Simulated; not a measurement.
**1T-CrTe2 monolayer in a perpendicular field**

Aim: how the 1T-CrTe2 monolayer screens a field along its normal, and what the field does to its bands. A positive field points along +c.

Main program and level: unnamed code; plane-wave DFT, PBE-D3(BJ), built-in PAW (set soft_1); PAW set soft_1.

## (1) Set-up

The cell holds 3 atoms: 2 Te and 1 Cr. Its edges and angles: a = 3.690 Å, b = 3.690 Å, c = 37.355 Å, α = 90.0°, β = 90.0°, γ = 120.0°. Vacuum lies along c.

## (2) Relaxing the slab

The starting cell is a guess, so the in-plane lattice and the atoms are relaxed first, with the slab cut off from its images along the normal.

input.yaml

```yaml
crystal:
  lattice:
    - [3.69, 0.0, 0.0]
    - [-1.845, 3.19563374, 0.0]
    - [0.0, 0.0, 37.3553769996]
  atoms:
    - { symbol: Te, position: [0.6666666667, 0.3333333333, 0.4577654242] }
    - { symbol: Cr, position: [0.0, 0.0, 0.5], spin: 3.0 }
    - { symbol: Te, position: [0.3333333333, 0.6666666667, 0.5422345758] }
  periodic: [true, true, false]
magnetization:
  spin_polarized: true
kpoints:
  mp_grid: { grid: [12, 12, 1] }
hamiltonian:
  xc: pbe
  dispersion: d3bj
  pseudopotentials: { kind: paw, paw: { folder: soft_1 } }
scf:
  occupations: { method: fermi_dirac, width: 0.05 }
  convergence: { dr2_threshold: 1.0e-09 }
relax:
  f_tol: 0.004
  max_steps: 90
  cell: {}
output:
  write_potential: true
  write_density: true
  volumetric_format: npy
```

The run is started by

```
$ dft run input.yaml --threads 2 --pin off --max-ram 3072MiB --backend cpu --events-out ev --progress --plain --runs-dir out
```

Numbers of over 12 decimals in the logs are rounded to 6 here.

Output:

```text
Warning: relax.cell: scf.convergence.dr2_threshold = 1e-9 eV is looser than the 1.73346332525e-10 eV advised for a relaxation that steers and ends on the stress (1e-10 eV for each atom of the cell: 3, times the square of relax.cell.stress_2d_tol = 0.05 N/m over 13.2 Å (the atoms' height at the walk's start and 5 Å past either face), 3.801e-2 GPa, over a crystal's default 0.05). What an SCF threshold leaves in a stress goes as its square root, and in the free energy as the threshold itself, and one threshold admits the most on a small cell: [figures from the program's tests cut] Set scf.convergence.dr2_threshold to 1.73346332525e-10 eV or tighter. [rest of the remark cut]
Engine: dft, x86_64-unknown-linux-gnu
Pseudopotentials: kind: paw
Pseudopotential: Te, paw, valence charge 16, recommended cutoff 420 eV (normal), soft_1/Te.paw
Pseudopotential: Cr, paw, valence charge 14, recommended cutoff 420 eV (normal), soft_1/Cr.paw
Functional definition: PBE
  parameter kappa = 0.804
  parameter beta = 0.066725
  exchange = pbe_x(kappa = kappa, mu = beta*pi^2/3)
  correlation = pbe_c(beta = beta)
Crystal: 3 atoms, lattice volume = 440.490 Å³
Basis set: ecut = 420 eV, 8669 PW (Γ), exchange–correlation on 50×50×500 points (8 copies of the dense FFT grid, shifted against one another)
Bands: 30, of which v1, the nominal top of the filled ones, is band 23 counted from 1 (22 counted from 0)
Symmetry: 12 space group operations
Space group: P-3m1 (ITA 164), of the structure as read, at distance tolerance 7.6e-5 Å
Magnetic group: BNS 164.85 (UNI 1315), of the structure as read, at distance tolerance 7.6e-5 Å
k-points: 19 of 144
Non-local potential: Te, projectors of the file, l = 0: 2, l = 1: 2, l = 2: 2, l = 3: 1
Non-local potential: Cr, projectors of the file, l = 0: 3, l = 1: 2, l = 2: 3, l = 3: 1
PAW form: soft (Blöchl's): semilocal exchange-correlation on the pseudo side does not see the compensation charge
PAW one-centre angular grid: Te, 590 points (default); XC on 64 Gauss nodes
PAW one-centre angular grid: Cr, 590 points (default); XC on 64 Gauss nodes
Initial density: superposition of atomic densities (neutral atoms: chi_scale 0, normalization atom)
Starting moments: Σ|m| = 3 μB on 1 of 3 sites
Initial wavefunctions: pseudopotential atomic-orbital guess
Functional: x = pbe(κ = 0.804, μ = 0.219515), c = pbe(β = 0.066725)
SCF iter   1: F=—  HF=-17340.074021 eV  |F-HF|=—  |Δ(HF+E_count)|=         —  Δρ=1.84e-2 (↑1.84e-2 ↓1.27e-2)  dr2=4.05e0  dr2_m=1.30e-1  M=2.282 μB ∫|m|=2.953 μB  β_m=0.30  ethr=3.10e-3  ⟨swp⟩=18.4  Hψ=8978  notcnv=0
Mixer restart at iter 1: flushing history
preconditioner: auto → LDOS  [metal: Δε(μ)=0.010 eV  Ē_g=8.080 eV  σ=0.050 eV  W_gap=0.05  n_scr=22 (ndim 8)  ℏωp=7.5 eV  f_vac=0.796  D(μ)=2.71/eV (n_scr^D=12)]
spin=Collinear: LDOS preconditioning applied to the charge; magnetization (m = ρ↑ − ρ↓) channel mixes plain (no charge-response kernel on spin).
SCF iter   2: F=—  HF=-17339.498772 eV  |F-HF|=—  |Δ(HF+E_count)|=   5.75e-1  Δρ=8.88e-3 (↑8.88e-3 ↓8.82e-3)  dr2=1.34e0  dr2_m=5.33e-2  M=2.334 μB ∫|m|=3.022 μB  β_m=0.46  ethr=3.10e-3  ⟨swp⟩=3.4  Hψ=2358  notcnv=0  defer=68
SCF iter   3: F=—  HF=-17339.389800 eV  |F-HF|=—  |Δ(HF+E_count)|=   1.09e-1  Δρ=3.37e-3 (↑1.94e-3 ↓3.37e-3)  dr2=5.25e-2  dr2_m=1.99e-2  M=2.355 μB ∫|m|=3.111 μB  β_m=0.60  ethr=2.91e-3  ⟨swp⟩=3.1  Hψ=1808  notcnv=0  defer=68
SCF iter   4: F=—  HF=-17339.415221 eV  |F-HF|=—  |Δ(HF+E_count)|=         —  Δρ=1.53e-3 (↑1.53e-3 ↓1.21e-3)  dr2=1.78e-3  dr2_m=7.13e-3  M=2.362 μB ∫|m|=3.212 μB  β_m=0.60  ethr=1.14e-4  ⟨swp⟩=3.5  Hψ=2893  notcnv=0  defer=75
SCF iter   5: F=—  HF=-17339.416728 eV  |F-HF|=—  |Δ(HF+E_count)|=   1.51e-3  Δρ=6.26e-4 (↑6.26e-4 ↓4.80e-4)  dr2=3.79e-4  dr2_m=1.19e-3  M=2.361 μB ∫|m|=3.220 μB  β_m=0.77  ethr=3.87e-6  ⟨swp⟩=3.3  Hψ=2442  notcnv=0  defer=75
SCF iter   6: F=—  HF=-17339.416700 eV  |F-HF|=—  |Δ(HF+E_count)|=   2.75e-5  Δρ=7.37e-5 (↑7.37e-5 ↓3.42e-5)  dr2=4.21e-5  dr2_m=5.89e-6  M=2.361 μB ∫|m|=3.226 μB  β_m=0.80  ethr=8.25e-7  ⟨swp⟩=3.7  Hψ=2589  notcnv=0  defer=76
SCF iter   7: F=—  HF=-17339.416716 eV  |F-HF|=—  |Δ(HF+E_count)|=   1.57e-5  Δρ=9.59e-6 (↑8.55e-6 ↓9.59e-6)  dr2=4.75e-7  dr2_m=1.41e-7  M=2.361 μB ∫|m|=3.225 μB  β_m=0.84  ethr=9.14e-8  ⟨swp⟩=3.3  Hψ=2162  notcnv=0  defer=76
SCF iter   8: F=—  HF=-17339.416718 eV  |F-HF|=—  |Δ(HF+E_count)|=   2.21e-6  Δρ=1.86e-6 (↑1.40e-6 ↓1.86e-6)  dr2=1.59e-8  dr2_m=7.13e-9  M=2.361 μB ∫|m|=3.225 μB  β_m=0.81  ethr=1.03e-9  ⟨swp⟩=3.6  Hψ=2482  notcnv=0  defer=76
SCF iter   9: F=—  HF=-17339.416718 eV  |F-HF|=—  |Δ(HF+E_count)|=   6.67e-9  Δρ=6.78e-7 (↑3.85e-7 ↓6.78e-7)  dr2=2.67e-9  dr2_m=6.42e-10  M=2.361 μB ∫|m|=3.225 μB  β_m=0.77  ethr=3.46e-11  ⟨swp⟩=3.9  Hψ=2627  notcnv=0  defer=76
SCF iter  10: F=-17339.416718 eV  HF=-17339.416718 eV  |F-HF|=2.76e-9  |Δ(HF+E_count)|=  6.22e-10  Δρ=2.10e-7 (↑1.46e-7 ↓2.10e-7)  dr2=3.76e-10  dr2_m=5.78e-11  M=2.361 μB ∫|m|=3.225 μB  ethr=2.17e-12  ⟨swp⟩=9.3  Hψ=8232  notcnv=0
SCF 1 converged in 10 iterations: F = -17339.416718 eV  dr2 = 3.76e-10
  greatest PAW one-centre occupation: 1.000 electrons in one spin orbital (limit 2), on the Cr atom at site 1 (counted from 0), in its partial waves of l = 0
relax step   1: F+E_penalty+E_count = -17339.41671824 eV  Δ(F+E_penalty+E_count) = +0.000e0 eV  max|allowed force component| = 5.506e-1 eV/Å  Δτ_max = 0.0000 Å  P = +0.284 N/m  Ω = 440.490 Å³  fix = [c, alpha, beta]  reactions: c +0.000 N/m  (10 SCF iters, accepted)
Crystal: 3 atoms, lattice volume = 427.895 Å³
Basis set: ecut = 420 eV, 8201 PW (Γ), exchange–correlation on 50×50×500 points (8 copies of the dense FFT grid, shifted against one another)
Initial density: handed on by an earlier stage of this run
Starting moments: Σ|m| = 3 μB on 1 of 3 sites; this step starts from the density that it was given
Initial wavefunctions: those handed on with the density
iter 1 solved again at ethr=7.07e-5 eV; its pass at ethr=3.10e-3 eV (dr2=3.25e-2 eV) is discarded
SCF iter   1: F=—  HF=-17339.389936 eV  |F-HF|=—  |Δ(HF+E_count)|=         —  Δρ=2.88e-3 (↑2.88e-3 ↓2.82e-3)  dr2=3.22e-2  dr2_m=2.08e-2  M=2.471 μB ∫|m|=3.415 μB  β_m=0.30  ethr=7.07e-5  ⟨swp⟩=3.4  Hψ=9435  notcnv=0
preconditioner: auto → LDOS  [metal: Δε(μ)=0.033 eV  Ē_g=7.512 eV  σ=0.050 eV  W_gap=0.16  n_scr=22 (ndim 8)  ℏωp=7.6 eV  f_vac=0.789  D(μ)=2.02/eV (n_scr^D=10)]
spin=Collinear: LDOS preconditioning applied to the charge; magnetization (m = ρ↑ − ρ↓) channel mixes plain (no charge-response kernel on spin).
[...]
Initial wavefunctions: pseudopotential atomic-orbital guess (no wavefunctions were taken with the density)
iter 1 solved again at ethr=3.43e-6 eV; its pass at ethr=3.10e-3 eV (dr2=1.58e-3 eV) is discarded
SCF iter   1: F=—  HF=-17339.465746 eV  |F-HF|=—  |Δ(HF+E_count)|=         —  Δρ=1.52e-5 (↑1.52e-5 ↓1.08e-5)  dr2=2.06e-6  dr2_m=1.29e-7  M=2.400 μB ∫|m|=3.277 μB  β_m=0.65  ethr=3.43e-6  ⟨swp⟩=5.3  Hψ=12456  notcnv=0
eigensolver tolerance schedule: the retry pair's looser diagonalisation over-reported the residual by 766.46 of it (diagonalisation noise at 5.65 of the residual, at the tolerance the schedule requests for it); recorded, not acted on — ethr = c·dr2/N_el stays at c = 1.0e-1
preconditioner: auto → LDOS  [metal: Δε(μ)=0.025 eV  Ē_g=7.673 eV  σ=0.050 eV  W_gap=0.13  n_scr=16 (ndim 8)  ℏωp=7.6 eV  f_vac=0.795  D(μ)=1.89/eV (n_scr^D=10)]
spin=Collinear: LDOS preconditioning applied to the charge; magnetization (m = ρ↑ − ρ↓) channel mixes plain (no charge-response kernel on spin).
SCF iter   2: F=—  HF=-17339.465728 eV  |F-HF|=—  |Δ(HF+E_count)|=   1.79e-5  Δρ=7.81e-6 (↑7.81e-6 ↓5.89e-6)  dr2=6.55e-7  dr2_m=9.41e-9  M=2.400 μB ∫|m|=3.277 μB  β_m=0.47  ethr=4.47e-9  ⟨swp⟩=4.5  Hψ=3045  notcnv=0
SCF iter   3: F=—  HF=-17339.465728 eV  |F-HF|=—  |Δ(HF+E_count)|=   9.97e-8  Δρ=3.57e-6 (↑2.03e-6 ↓3.57e-6)  dr2=1.69e-7  dr2_m=6.09e-9  M=2.400 μB ∫|m|=3.277 μB  β_m=0.51  ethr=1.42e-9  ⟨swp⟩=3.8  Hψ=2282  notcnv=0
SCF iter   4: F=—  HF=-17339.465728 eV  |F-HF|=—  |Δ(HF+E_count)|=   8.30e-8  Δρ=1.87e-6 (↑9.18e-7 ↓1.87e-6)  dr2=1.54e-8  dr2_m=5.34e-9  M=2.400 μB ∫|m|=3.277 μB  β_m=0.70  ethr=3.68e-10  ⟨swp⟩=1.8  Hψ=1317  notcnv=0
SCF iter   5: F=—  HF=-17339.465728 eV  |F-HF|=—  |Δ(HF+E_count)|=   8.66e-8  Δρ=9.33e-7 (↑9.33e-7 ↓3.45e-7)  dr2=1.96e-9  dr2_m=1.31e-9  M=2.400 μB ∫|m|=3.277 μB  β_m=0.72  ethr=3.35e-11  ⟨swp⟩=3.9  Hψ=2525  notcnv=0
iter 6 met the thresholds in force, and the SCF goes on: an eigenvalue changes by 1.91 meV, over its tolerance of 0.06 meV (output.eigenvalues, Limitations)
SCF iter   6: F=-17339.465728 eV  HF=-17339.465728 eV  |F-HF|=1.09e-10  |Δ(HF+E_count)|=   6.10e-9  Δρ=2.19e-7 (↑2.19e-7 ↓1.93e-7)  dr2=9.27e-10  dr2_m=2.17e-12  M=2.400 μB ∫|m|=3.277 μB  β_m=0.68  ethr=2.17e-12  ⟨swp⟩=14.7  Hψ=9504  notcnv=0
iter 7 met the thresholds in force, and the SCF goes on: an eigenvalue changes by 1.62 meV, over its tolerance of 0.05 meV (output.eigenvalues, Limitations)
SCF iter   7: F=-17339.465728 eV  HF=-17339.465728 eV  |F-HF|=4.04e-10  |Δ(HF+E_count)|=  2.91e-11  Δρ=2.94e-8 (↑2.94e-8 ↓2.57e-8)  dr2=4.31e-12  dr2_m=1.36e-12  M=2.400 μB ∫|m|=3.277 μB  β_m=1.00  ethr=2.01e-12  ⟨swp⟩=8.4  Hψ=6275  notcnv=0
Mixer restart at iter 7: flushing history
iter 8 met the thresholds in force, and the SCF goes on: an eigenvalue changes by 0.08 meV, over its tolerance of 0.05 meV (output.eigenvalues, Limitations)
SCF iter   8: F=-17339.465728 eV  HF=-17339.465728 eV  |F-HF|=9.46e-11  |Δ(HF+E_count)|=  6.26e-10  Δρ=7.52e-8 (↑7.52e-8 ↓4.14e-8)  dr2=1.12e-10  dr2_m=1.27e-12  M=2.400 μB ∫|m|=3.277 μB  β_m=1.00  ethr=1.00e-12  ⟨swp⟩=8.3  Hψ=6036  notcnv=0  κ⁻¹=1.0e0(r=1)
SCF iter   9: F=-17339.465728 eV  HF=-17339.465728 eV  |F-HF|=1.27e-10  |Δ(HF+E_count)|=  4.37e-11  Δρ=3.07e-8 (↑3.07e-8 ↓1.22e-8)  dr2=1.82e-11  dr2_m=3.85e-13  M=2.400 μB ∫|m|=3.277 μB  ethr=1.00e-12  ⟨swp⟩=7.1  Hψ=5389  notcnv=0
SCF 6 converged in 9 iterations: F = -17339.465728 eV  dr2 = 1.82e-11
relax step   6: F+E_penalty+E_count = -17339.46572782 eV  Δ(F+E_penalty+E_count) = +6.187e-4 eV  max|allowed force component| = 5.206e-5 eV/Å  Δτ_max = 0.0000 Å  P = -0.020 N/m  Ω = 425.548 Å³  fix = [c, alpha, beta]  reactions: c -0.000 N/m  stress off target by 1.95e-2 N/m on what of the cell is left free  SCF on the basis re-selected at this cell (its energy is not comparable with the rows above)  (9 SCF iters)
basis re-selected at this cell: Δ(F+E_penalty+E_count) = +6.187e-4 eV, ΔP = +0.001 N/m vs the last step (what re-selecting the basis moved, of the pressure what is left beyond the Pulay correction that the steps carried, after the strain that the cell walked since its last selection, with what the two solves' SCF thresholds leave and, on support functions, any second-order correction that the steps lacked; it is no m [...]
WARN: The output density's exchange-correlation potential varies sharply where the density is thin. Do not read a vacuum level from v_tot or v_xc, or from such a field of the output density. On a cell that repeats whose density bears no net charge and no dipole along the vacuum's axis use v_es (v_loc + v_h of the components); under efield.dipole_correction with no amplitude use v_es + v_field, which holds any externa [...]
SCF converged after 9 iterations
an eigenvalue changed by more than its tolerance at an iteration that met the thresholds in force, so the SCF went on 3 times, its first undamped step at iteration 7: the last check found none over its tolerance
Magnetization: 2.4001 μB (24.2000 up, 21.8000 down)
Absolute magnetization: 3.2810 μB (∫|ρ↑−ρ↓|, with the PAW one-centre terms)
Spin contamination: 0.2358 ħ² per cell (⟨S²⟩ above its minimum at these occupations)
Per-site moments (μB) at R_I (Å): [(-0.130334, 1.106153), (2.606415, 1.106153), (-0.130334, 1.106153)]
Free energy (F): -17339.465728 eV
Harris-Foulkes:  -17339.465728 eV  (|F-HF|=1.27e-10)
Internal energy: -17339.450453 eV  (E = F + TS)
E sigma→0 (E₀):  -17339.458090 eV
Entropy (-TS):   -0.015275 eV (-5.092 meV/atom)
Fermi energy:    -5.021835 eV
--- Per-component energies (eV) ---
  E_band       = -1428.543956
  E_kinetic    = 646.201681
  E_local      = -132846.243444  (includes V_loc(G=0)·N_el)
  E_nonlocal   = 179.484270
  E_hartree    = 66005.319595
  E_xc         = -359.255639
  E_vxc        = -349.189315  (∫ρ·V_xc dr)
  E_paw        = -10566.073647  (= ΣΔE_a)
  E_vpaw       = -1069.436700  (= ΣTr[D̂ρ^β])
  E_aug_tail   = 0.001013  (compensation charges beyond the density's cutoff)
  E_ewald      = 59602.263106
  E_disp       = -1.147388  (pairwise vdW)
  E_smearing   = -0.015275  (= −TS)
  E_closure    = 0.000000  (closes the sum)
  Σ components = -17339.465728   (vs F -17339.465728, Δ=0.00e0)
--- Forces (eV/Å), atoms counted from 1 ---
  atom   1  Te     0.00000000    -0.00000000     0.00005206
  atom   2  Cr     0.00000000     0.00000000     0.00000000
  atom   3  Te     0.00000000     0.00000000    -0.00005206
  max |Σ_I F_I| component: 1.36e-20 eV/Å
--- 2D stress c σ (N/m, compression-positive) ---
       -0.019545       0.000000      -0.000000
        0.000000      -0.019545       0.000000
       -0.000000       0.000000      -0.000000
  P = ½ c Tr σ = -0.0195 N/m
--- Band table (eV; the first three rows and the last of 38) ---
  k-point 0 ↑: bands = [... 19 lower, -6.3321, -6.0980, -6.0980, -5.9946, -3.2668, -3.2668, -1.7733, -1.7733, ... 3 higher]
  k-point 1 ↑: bands = [... 19 lower, -6.3234, -6.1547, -6.0454, -5.9728, -3.7628, -3.3706, -2.3584, -1.9023, ... 3 higher]
  k-point 2 ↑: bands = [... 19 lower, -6.7135, -6.2815, -6.1308, -5.7608, -4.5805, -3.6830, -3.2543, -2.1415, ... 3 higher]
  k-point 18 ↓: bands = [... 19 lower, -7.9277, -6.6869, -6.6869, -2.9725, -2.8989, -2.8989, -2.3573, -2.3573, ... 3 higher]
  the weakly bound empty levels are not read free of the cell's end (no_gap_told)
--- Relaxed structure (5 steps of the walk, 4 accepted, 1 SCFs on fresh bases) ---
  F+E_penalty+E_count = -17339.46572782 eV   max|allowed force component| = 5.206e-5 eV/Å   (the final SCF, on the basis selected at the relaxed cell)
  cell:  # Å, volume = 425.5478 Å³
    - [3.626872, 0, 0]
    - [-1.813436, 3.140964, 0]
    - [0, 0, 37.3553769996]
  atoms:
    - { symbol: Te, position: [0.666667, 0.333333, 0.455156] }
    - { symbol: Cr, position: [0, 0, 0.5] }
    - { symbol: Te, position: [0.333333, 0.666667, 0.544844] }
```

It took 2.1 min on 2 threads of Intel Xeon Platinum 8375C at 2.90GHz (Ice Lake), shared host; peak memory 0.92 GiB; 4 min of CPU time.

Step by step:

```
step  energy less that of the first step (eV)  largest force component (eV/Å)  volume (Å³)
   1                                   0.0000                          0.5506       440.49
   2                                   0.0066                          0.5978       427.89
   3                                  -0.0463                          0.0393       432.26
   4                                  -0.0490                          0.0199       428.19
   5                                  -0.0496                          0.0002       425.55
  6*                                  -0.0490                          0.0001       425.55
```

Relaxation steps marked * repeat the geometry before them on a plane-wave basis chosen anew for their cell, so energy and pressure can jump there. Relaxation step 2 was tried and not accepted.

Forces are held to the 12 operations that the run works with; a distortion that breaks them can't arise in this run.

```
cell as run  before  after  change
      a (Å)   3.690  3.627  -1.7 %
      b (Å)   3.690  3.627  -1.7 %
```

The atoms that moved most (Å, along periodic axes as changes of fractional coordinates times the final cell, across vacuum about the mean position):

```
atom     dx     dy      dz  length
 Te3  0.000  0.000   0.097   0.097
 Te1  0.000  0.000  -0.097   0.097
```

Final coordinates:

```xyz
3
Lattice="3.6269 0.0000 0.0000 -1.8134 3.1410 0.0000 0.0000 0.0000 37.3554" Properties=species:S:1:pos:R:3
Te    1.8134    1.0470   17.0025
Cr    0.0000    0.0000   18.6777
Te    0.0000    2.0940   20.3528
```

This step gave:

```yaml
energy_at_zero_smearing: -17339.4581 eV
total_moment: 2.400 μB
site_moments: -0.1303, 2.606, -0.1303 μB
```

Site moment by atom:

```
atom  site moment (μB)
 Te1             -0.13
 Cr2              2.61
 Te3             -0.13
```

The lattice constant a goes from 3.690 to 3.627 Å.

(Part 1 of 2 ends here.)

[Logs are printed without paths, hosts, clocks, repeated set-up lines and the standing remarks that a program may print on its own settings, such as how far it seeks lower states.]

[Hosts, paths, dates, database ids (printed as entryN), source tags and the programs' standing remarks are cut or masked in the printed files.]

[Maps of the electrostatic potential energy from the program leave out the sawtooth potential of an applied field or a dipole correction, so their vacuum need not be flat; planar profiles and work functions include it.]
